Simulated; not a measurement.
# Quasiparticle gap of WSTe/WSTe (multilayer of trigonal-prismatic sheets), part 2 of 2

How far does one-shot GW move the PBE gap of WSTe/WSTe (multilayer of trigonal-prismatic sheets)?

PBE, then G0W0 on it, plane waves, PAW. Known limits of the many-body steps: finite bands, screening cutoff and k mesh; no spin-orbit coupling in G0W0; band order with spin-orbit coupling not checked; screening cutoff under 40 eV in some runs.

So far. Step 3 (The PBE band structure): Over mesh and path the gap is 0.131 eV, from k = Γ to k = (0.200, 0.200, 0.000). The least direct gap found is 0.556 eV, at k = (0.333, 0.333, 0.000). The program's warnings for this run: xc potential rough in thin density.

In doubt: masses and optical values from hybrid runs of this build are listed as unsure (in some of the runs), which bears on the screening that GW takes from such a start.

## (4) The quasiparticle correction

G0W0 replaces the xc potential by a self-energy built once from the orbitals of the start. Levels are corrected in the window of bands that the input names, at points of the mesh.

This step: G0W0 on PBE, plane waves, PAW; PAW set soft_1.

input.yaml

```yaml
crystal:
  lattice:
    - [3.325074579, 0.0, 0.0]
    - [-1.6625372895, 2.8795990548, 0.0]
    - [0.0, 0.0, 43.0]
  atoms:
    - { symbol: W, position: [0.3333333333, 0.6666666667, 0.429670881] }
    - { symbol: S, position: [0.6666666667, 0.3333333333, 0.4642884591] }
    - { symbol: Te, position: [0.6666666667, 0.3333333333, 0.3850485606] }
    - { symbol: W, position: [0.6666666667, 0.3333333333, 0.5803298186] }
    - { symbol: S, position: [0.3333333333, 0.6666666667, 0.6149514394] }
    - { symbol: Te, position: [0.3333333333, 0.6666666667, 0.535655175] }
  periodic: [true, true, false]
kpoints:
  mp_grid: { grid: [6, 6, 1] }
hamiltonian:
  xc: pbe
  pseudopotentials: { kind: paw, paw: { folder: soft_1 } }
scf:
  occupations: { method: fixed }
  convergence: { dr2_threshold: 1.0e-10 }
gw:
  n_empty_bands: 489
  ecut_chi: 65.0
  qp_bands: [v2, c2]
  qp_kpoints: band_edges
  screening: { model: contour_deformation }
```

Run with:

```sh
$ dft run input.yaml --threads 4 --pin off --max-ram 17510MiB --backend cpu --events-out ev --progress --plain --runs-dir out
```

Numbers of over 12 decimals in the logs are rounded to 6 here.

The program printed:

```text
[...]
Crystal: 6 atoms, lattice volume = 411.720 Å³
Basis set: ecut = 420 eV, 8171 PW (Γ)
Bands: 44, of which v1, the nominal top of the filled ones, is band 36 counted from 1 (35 counted from 0)
Symmetry: 6 space group operations
[...]
k-points: 7 of 36 (time reversal used)
[...]
SCF iter   1: F=—  HF=-36539.205767 eV  |F-HF|=—  |Δ(HF+E_count)|=         —  Δρ=2.03e-2  dr2=7.33e0  ethr=3.10e-3  ⟨swp⟩=6.9  Hψ=1579  notcnv=0  defer=34
[...]
SCF iter  19: F=-36538.216396 eV  HF=-36538.216396 eV  |F-HF|=5.82e-11  |Δ(HF+E_count)|=  5.82e-11  Δρ=1.00e-7  dr2=5.32e-11  ethr=1.00e-12  ⟨swp⟩=20.9  Hψ=2330  notcnv=0
SCF 1 converged in 19 iterations: F = -36538.216396 eV  dr2 = 5.32e-11
[...]
G₀W₀ screening: q 1/7
[... further progress lines ...]
SCF converged after 19 iterations
Free energy (F): -36538.216396 eV
[...]
Internal energy: -36538.216396 eV  (E = F + TS)
E sigma→0 (E₀):  -36538.216396 eV
Fermi energy:    -4.407034 eV
[...]
--- Band table (eV; the first three rows and the last of 7) ---
  k-point 0: bands = [... 32 lower, -5.2773, -5.2773, -5.1922, -4.4070, -2.9123 (-2.9123°), -2.9123 (-2.9123°), -2.0132 (-2.0148°), -1.8017 (-1.8017°), ... 4 higher]
  k-point 1: bands = [... 32 lower, -6.1001, -5.6505, -5.5340, -4.7246, -3.5001, -2.9217, -2.8158, -2.2125 (-2.2125°), ... 4 higher]
  k-point 2: bands = [... 32 lower, -6.4994, -6.4331, -5.5083, -5.3127, -3.9981, -3.3975, -2.8168, -2.2121, ... 4 higher]
  k-point 6: bands = [... 32 lower, -7.6664, -6.6530, -5.8909, -4.7368, -4.1996, -3.2547, -3.0151, -2.2751, ... 4 higher]
  ° read free of the cell's end (the report's vacuum.weakly_bound_levels)
--- G₀W₀: contour deformation, 9 samples at zero and on the imaginary axis and 1 off it, 36 q-points, 489 empty bands' worth ---
  eigenvalues of the whole cell's RPA ε∞ on this k-mesh (on a slab, of 1 + 4πα/V) = 1.2643, 5.9442, 5.9442; static W/v taken at q = 0 is 0.323557
  gw.qp_kpoints: band_edges: 7 of 7 stored k-points solved, in 1 pass; an edge of the gap read off the rows below is read off those points alone
    ik  band        ε_KS         Σx   Σc(E_QP)       V_xc       Z   E_QP_lin       E_QP  E_QP is
     0    35     -5.1922   -18.1325     0.9704   -17.1158  0.7390    -5.2385    -5.2385  root
     0    36     -4.4070   -18.0021     0.8475   -17.1115  0.7282    -4.4502    -4.4502  root
     0    37     -2.9123   -13.8291    -3.8309   -18.2076  0.7270    -2.3549    -2.3647  root
     0    38     -2.9123   -13.8291    -3.8309   -18.2076  0.7270    -2.3549    -2.3647  root
     1    35     -5.5340   -19.2877     1.2642   -18.0015  0.7289    -5.5561    -5.5559  root
     1    36     -4.7246   -18.3465     1.1997   -17.0889  0.7232    -4.7826    -4.7824  root
     1    37     -3.5001   -12.7403    -3.5191   -16.7064  0.7415    -3.0477    -3.0531  root
     1    38     -2.9217   -13.9462    -3.7607   -18.2074  0.7229    -2.4125    -2.4212  root
     2    35     -5.5083   -18.1335     1.5518   -16.4831  0.7147    -5.6071    -5.6069  root
     2    36     -5.3127   -18.3591     1.3538   -16.9030  0.7389    -5.4153    -5.4150  root
     2    37     -3.9981   -13.2002    -3.6070   -17.2460  0.7390    -3.5529    -3.5593  root
     2    38     -3.3975   -14.9324    -3.8459   -19.2915  0.7244    -2.8753    -2.8843  root
     3    35     -5.3881   -17.6317     1.5331   -15.9436  0.7216    -5.5438    -5.5432  root
     3    36     -5.0915   -17.5502     1.4108   -15.9861  0.7508    -5.2451    -5.2448  root
     3    37     -3.5050   -12.4662    -3.9249   -16.7992  0.7306    -3.0919    -3.0969  root
     3    38     -3.3219   -16.3283    -4.2554   -21.1548  0.7050    -2.7444    -2.7509  root
     4    35     -6.0955   -18.4801     1.3605   -17.0347  0.7305    -6.1805    -6.1803  root
     4    36     -4.9192   -18.6374     1.2368   -17.3511  0.7281    -4.9680    -4.9687  root
     4    37     -4.2528   -13.3657    -3.2638   -17.0519  0.7439    -3.8253    -3.8304  root
     4    38     -3.3879   -14.0030    -3.9463   -18.4453  0.7294    -2.8827    -2.8919  root
     5    35     -6.0793   -18.0881     1.1031   -16.9053  0.7334    -6.1588    -6.1591  root
     5    36     -4.9399   -17.8840     0.9799   -16.8362  0.7321    -5.0082    -5.0079  root
     5    37     -3.9115   -13.7815    -3.5796   -17.8004  0.7325    -3.4667    -3.4723  root
     5    38     -3.1321   -15.5742    -4.3046   -20.4242  0.7150    -2.5718    -2.5867  root
     6    35     -5.8909   -17.7871     0.5784   -17.1685  0.7340    -5.9312    -5.9312  root
     6    36     -4.7368   -17.5940     0.5162   -17.0488  0.7355    -4.7659    -4.7658  root
     6    37     -4.1996   -15.2918    -3.6052   -19.4043  0.7279    -3.6859    -3.6924  root
     6    38     -3.2547   -13.1059    -3.7381   -17.2888  0.7372    -2.8037    -2.8099  root
```

Run time: 9 min. Hardware: 4 threads of Arm Neoverse V2, shared host; peak memory 5.6 GiB.

This step gave:

```yaml
bands_summed: 525
plane_waves_in_the_screening_matrix: 489
q_points_in_the_mesh: 36
g0w0_gap_over_the_corrected_points: 0.6198 eV
k_of_the_valence_top: 0, 0, 0
k_of_the_conduction_bottom: 0.1667, 0.1667, 0
starting_gap_on_the_mesh: 0.1542 eV
z_at_the_valence_top: 0.7282
z_at_the_conduction_bottom: 0.7439
least_direct_g0w0_gap_over_the_corrected_points: 1.073 eV
```

Over all 7 irreducible mesh points the G0W0 gap is 0.620 eV, from k = Γ to k = (0.167, 0.167, 0.000). The PBE gap of this run on the mesh is 0.154 eV. The two states that bound the G0W0 gap lie that far apart at the start, so the correction of the gap is 0.620 − 0.154 = +0.466 eV. The start of this run differs from the step before in occupations. The program's warnings for this run: metallic iterate.

Labels follow the order of the start: v1 is the top filled band, c1 the lowest empty one; levels that stay degenerate share a row, the window can cut a multiplet, doubted levels are not marked in this list, bands outside the window were not corrected, and the list may be a part of the corrected levels. The levels before and after the correction (eV, zero at the valence-band top of each column):

```csv
,conduction bottom,valence top
Kohn-Sham,0.15,0.00
G0W0,0.62,0.00
```

```csv
,level,occupation,energy (eV)
Kohn-Sham,Γ v2,2,-0.785
Kohn-Sham,Γ v1,2,0.000
Kohn-Sham,Γ c1-c2,0,1.495
Kohn-Sham,(0.167 0.167 0) v2,2,-1.688
Kohn-Sham,(0.167 0.167 0) v1,2,-0.512
Kohn-Sham,(0.167 0.167 0) c1,0,0.154
Kohn-Sham,(0.167 0.167 0) c2,0,1.019
G0W0,Γ v2,2,-0.788
G0W0,Γ v1,2,0.000
G0W0,Γ c1-c2,0,2.085
G0W0,(0.167 0.167 0) v2,2,-1.730
G0W0,(0.167 0.167 0) v1,2,-0.519
G0W0,(0.167 0.167 0) c1,0,0.620
G0W0,(0.167 0.167 0) c2,0,1.558
```

The parts of the quasiparticle energy for the two states that bound the G0W0 gap, in eV on the run's own scale (QP = start + Σx + Σc − Vxc, with Σc at the quasiparticle energy):

```csv
edge,k,band,start,Σx,Σc,Vxc,Z,QP
valence top,Γ,36,−4.407,−18.002,0.848,−17.111,0.728,−4.450
conduction bottom,"(0.167, 0.167, 0.000)",37,−4.253,−13.366,−3.264,−17.052,0.744,−3.830
```

## (5) Spin-orbit coupling in PBE

This run has two-component orbitals with spin-orbit coupling.

This step: DFT, PBE with spin-orbit coupling, plane waves, PAW; PAW set soft_1.

Edit input.yaml of step 4 so:

```diff
@@ -15,13 +15,21 @@
   mp_grid: { grid: [6, 6, 1] }
+  band_path:
+    path:
+      - [0.0, 0.0, 0.0]
+      - [0.5, 0.0, 0.0]
+      - [0.3333333333, 0.3333333333, 0.0]
+      - [0.2, 0.2, 0.0]
+    npoints: 1
 hamiltonian:
   xc: pbe
-  pseudopotentials: { kind: paw, paw: { folder: soft_1 } }
+  pseudopotentials: { kind: paw_fr, paw: { folder: soft_1 } }
 scf:
-  occupations: { method: fixed }
-  convergence: { dr2_threshold: 1.0e-10 }
-gw:
-  n_empty_bands: 489
-  ecut_chi: 65.0
-  qp_bands: [v2, c2]
-  qp_kpoints: band_edges
-  screening: { model: contour_deformation }
+  occupations: { method: fermi_dirac, width: 0.02 }
+  n_extra_bands: 12
+magnetization:
+  noncollinear: true
+  spin_orbit: true
+output:
+  eigenvalues: true
+  forces: true
+  stress: true
```

The program printed:

```text
[...]
non-collinear run that drives no moment, with spin-orbit: no starting moment large enough to seed its density (crystal.atoms[].spin), no starting occupations that ask for one, no magnetisation constraint and no magnetic field, so the semilocal B_xc is pinned to zero
Crystal: 6 atoms, lattice volume = 411.720 Å³
Basis set: ecut = 420 eV, 8171 PW (Γ), exchange–correlation on 48×48×576 points (8 copies of the dense FFT grid, shifted against one another)
Bands: 84, of which v1, the nominal top of the filled ones, is band 72 counted from 1 (71 counted from 0)
Symmetry: 6 space group operations + 6 with time reversal
[...]
k-points: 7 of 36 (time reversal used)
Projection manifold: j_resolved (fully-relativistic pseudo-atomic orbitals)
[...]
SCF iter   1: F=—  HF=-36593.885624 eV  |F-HF|=—  |Δ(HF+E_count)|=         —  Δρ=2.07e-2  dr2=7.20e0  dr2_m=0.00e0 (ungated)  ethr=3.10e-3  |M|=0.00e0 ∫|m|=0.00e0 μB  |m|>n=0.0e0 m-floor=0.0e0 τ_xc=0.0e0  β_m=0.30  ⟨swp⟩=12.7  Hψ=4254  notcnv=0
[...]
spin=Noncollinear: Resta preconditioning applied to the charge; magnetization (m_x, m_y, m_z) channels mix plain (no charge-response kernel on spin).
SCF iter   2: F=—  HF=-36593.501051 eV  |F-HF|=—  |Δ(HF+E_count)|=   3.85e-1  Δρ=1.91e-2  dr2=5.71e1  dr2_m=0.00e0 (ungated)  ethr=3.10e-3  |M|=0.00e0 ∫|m|=0.00e0 μB  |m|>n=0.0e0 m-floor=0.0e0 τ_xc=0.0e0  β_m=0.15  ⟨swp⟩=4.3  Hψ=948  notcnv=0  defer=44  recentre
[...]
site 2: m = (+0.0000, +0.0000, +0.0000) μB, |m| = 0.0000 μB  (R = 1.12 Å)
  site 3: m = (+0.0000, +0.0000, +0.0000) μB, |m| = 0.0000 μB  (R = 1.00 Å)
  site 4: m = (+0.0000, +0.0000, +0.0000) μB, |m| = 0.0000 μB  (R = 1.00 Å)
  site 5: m = (+0.0000, +0.0000, +0.0000) μB, |m| = 0.0000 μB  (R = 1.12 Å)
Free energy (F): -36592.883036 eV
[...]
Internal energy: -36592.882225 eV  (E = F + TS)
E sigma→0 (E₀):  -36592.882630 eV
Entropy (-TS):   -0.000812 eV (-0.135 meV/atom)
Fermi energy:    -4.333646 eV
[...]
--- Forces (eV/Å), atoms counted from 1 ---
  atom   1  W      0.00000000    -0.00000000    -0.04609504
  atom   2  S      0.00000000     0.00000000     0.00666784
  atom   3  Te    -0.00000000     0.00000000    -0.18873338
  atom   4  W     -0.00000000     0.00000000     0.11920884
  atom   5  S     -0.00000000     0.00000000     0.11209393
  atom   6  Te     0.00000000    -0.00000000    -0.00312856
  max |Σ_I F_I| component: 1.36e-5 eV/Å
--- 2D stress c σ (N/m, compression-positive) ---
        4.413988       0.000000       0.000000
        0.000000       4.413988       0.000000
        0.000000       0.000000       0.000000
  P = ½ c Tr σ = 4.4140 N/m
--- Band table (eV; the first three rows and the last of 7) ---
  k-point 0: bands = [... 68 lower, -5.1455, -5.1455, -4.3793, -4.3793, -2.8892 (-2.8892°), -2.8892 (-2.8892°), -2.8475 (-2.8475°), -2.8475 (-2.8475°), ... 8 higher]
  k-point 1: bands = [... 68 lower, -5.5231, -5.4217, -4.7763, -4.6958, -3.5311, -3.4209, -2.9720, -2.9312, ... 8 higher]
  k-point 2: bands = [... 68 lower, -5.6119, -5.5484, -5.2996, -5.2429, -4.0877, -3.7955, -3.3680, -3.3438, ... 8 higher]
  k-point 6: bands = [... 68 lower, -6.0367, -5.6319, -4.9478, -4.5608, -4.1987, -4.1603, -3.2107, -3.1925, ... 8 higher]
  ° read free of the cell's end (the report's vacuum.weakly_bound_levels)
[key lines of the parts left out:]
SCF converged after 14 iterations
Magnetization: |M| = 0.0000 μB,  M = (+0.0000, +0.0000, +0.0000) μB
```

It took 44 s on 4 threads; peak memory 2.6 GiB; 2.8 min of CPU time.

Numbers from this step:

| Item | Value |
| --- | --- |
| gap | 0.05372 eV |
| valence top at | Γ |
| conduction bottom at | k = (0.200, 0.200, 0.000) |
| least direct gap | 0.3622 eV |
| cell height | 43 Å |
| thickness between outer atoms | 9.886 Å |
| ionisation potential (top face) | 5.636 eV |
| electron affinity (top face) | 5.583 eV |

Over mesh and listed points the gap is 0.054 eV, from k = Γ to k = (0.200, 0.200, 0.000). The least direct gap found is 0.362 eV, at k = (0.333, 0.333, 0.000). A gap this narrow can be one between bands that have crossed; their order was not checked. It is no wider than five times the smearing of 0.02 eV. PBE+SOC against PBE: 0.054 − 0.131 = −0.077 eV, with the same mesh, set of files (read in its fully relativistic form for the spin-orbit run) and cutoff, and both edges at the same k points. The spin-orbit run sees mesh and listed points alone, so its gap is an upper bound: the coupling can move an edge off these points, the more so as this crystal has no centre of inversion, and the change over the zone, its sign included where it is small, is not known. The order of the bands was not checked, so with a gap cut this far they may have crossed.

## (6) Side by side

Each gap is the least one over the points named; times are wall times on shared hosts, not benchmarks. A G0W0 time includes the run's own self-consistent start. Runs with listed points see these and the mesh alone, so an edge that moves elsewhere is missed. Rows marked * are further runs, not shown as steps, whose inputs differ from the G0W0 step on the same start in the columns given; solver thresholds can differ too.

```csv
level,mesh,"files, cutoff","bands summed, screening",points,gap (eV),valence top,conduction bottom,least direct gap (eV),time
PBE,6×6×1,"soft_1 PAW, 420 eV",-,mesh and path,0.131,Γ,"(0.200, 0.200, 0.000)",0.556,11 s
PBE+SOC,6×6×1,"soft_1 PAW, 420 eV",-,mesh and listed points,0.054,Γ,"(0.200, 0.200, 0.000)",0.362,44 s
G0W0@PBE*,6×6×1,"soft_1 PAW, 420 eV","237, 36 eV",all 7 irreducible mesh points,0.617,Γ,"(0.167, 0.167, 0.000)",1.094,1.8 min
G0W0@PBE,6×6×1,"soft_1 PAW, 420 eV","525, 65 eV",all 7 irreducible mesh points,0.620,Γ,"(0.167, 0.167, 0.000)",1.073,9 min
```

## (7) Outcome

```json
{
  "PBE gap over mesh and path": "0.131 eV, from k = Γ to k = (0.200, 0.200, 0.000)",
  "G0W0@PBE gap over all 7 irreducible mesh points": "0.620 eV, from k = Γ to k = (0.167, 0.167, 0.000)",
  "PBE+SOC gap over mesh and listed points": "0.054 eV",
  "GW settings": "6×6×1 mesh, 489 empty bands, screening to 65 eV, PAW set soft_1 files",
  "known limits": "finite bands, screening cutoff and k mesh; no spin-orbit coupling in G0W0; band order with spin-orbit coupling not checked; screening cutoff under 40 eV in some runs"
}
```

What this shows: Over all 7 irreducible mesh points the G0W0 gap is 0.620 eV, from k = Γ to k = (0.167, 0.167, 0.000). The PBE gap of this run on the mesh is 0.154 eV. The two states that bound the G0W0 gap lie that far apart at the start, so the correction of the gap is 0.620 − 0.154 = +0.466 eV. The valence state moves by −4.450 − (−4.407) = −0.043 eV and the conduction state by −3.830 − (−4.253) = +0.423 eV, on the run's own scale; with 237 bands the edge states move by +0.255 and +0.717 eV, so the split between the edges depends on the bands and cutoff. Over mesh and path, PBE puts the conduction bottom at k = (0.200, 0.200, 0.000), where no G0W0 correction was computed. The G0W0 gap over the whole zone is therefore not known from this run; at its settings it can only be equal to or under the 0.620 eV found, and no correction is carried over from another point. For the start itself the gap is 0.131 eV over mesh and path and 0.154 eV on the mesh of the G0W0 run, in runs that differ in occupations. From 237 bands and 36 eV to 525 bands and 65 eV the gap moves by 0.620 − 0.617 = +0.003 eV; bands and screening cutoff rise together, so their parts are not told apart. Two runs can't test a law of convergence, so the limit is not known. G0W0 on other starts in this series, not shown as steps and not all at these settings: 0.653 eV on HSE06 (6×6×1, soft_1 PAW, 263 bands, 39 eV). PBE+SOC against PBE: 0.054 − 0.131 = −0.077 eV, with the same mesh, set of files (read in its fully relativistic form for the spin-orbit run) and cutoff, and both edges at the same k points. The spin-orbit run sees mesh and listed points alone, so its gap is an upper bound: the coupling can move an edge off these points, the more so as this crystal has no centre of inversion, and the change over the zone, its sign included where it is small, is not known. The order of the bands was not checked, so with a gap cut this far they may have crossed. What spin-orbit coupling does to the G0W0 levels was not computed, so no sum with the G0W0 gap is formed. For the G0W0 step: the program's warnings for this run: metallic iterate. For the further run with 237 bands on the 6×6×1 mesh, the program warns: metallic iterate. The G0W0 runs are scalar-relativistic. With heavy atoms and a narrow start gap, spin-orbit coupling can change the order of the bands at the edges; the order was not checked, and the scalar-relativistic G0W0 gap may be a model value. No pair of G0W0 runs that differ in the mesh alone is shown (6×6×1 is a supercell whose nearest images lie 20 Å apart), so the error from the mesh is not known here. G0W0 is shown with one set of atomic data (soft_1 PAW), so the error from the files is not known here. A screening cutoff under 40 eV is crude: G0W0@PBE with 237 bands at 36 eV.

[Paths, hosts, dates, memory and timing lines, banners, echoed tables and standing remarks are left out of the program output.]

[Logs are printed without paths, hosts, clocks, repeated set-up lines and the standing remarks that a program may print on its own settings, such as how far it seeks lower states.]

[Runs of the session that timed out or met a known fault of the program may be left out.]

[Cells called generated may have been cut or substituted from an entry of the Crystallography Open Database or the Materials Project.]

[Hosts, paths, dates, database ids (printed as entryN), source tags and the programs' standing remarks are cut or masked in the printed files.]
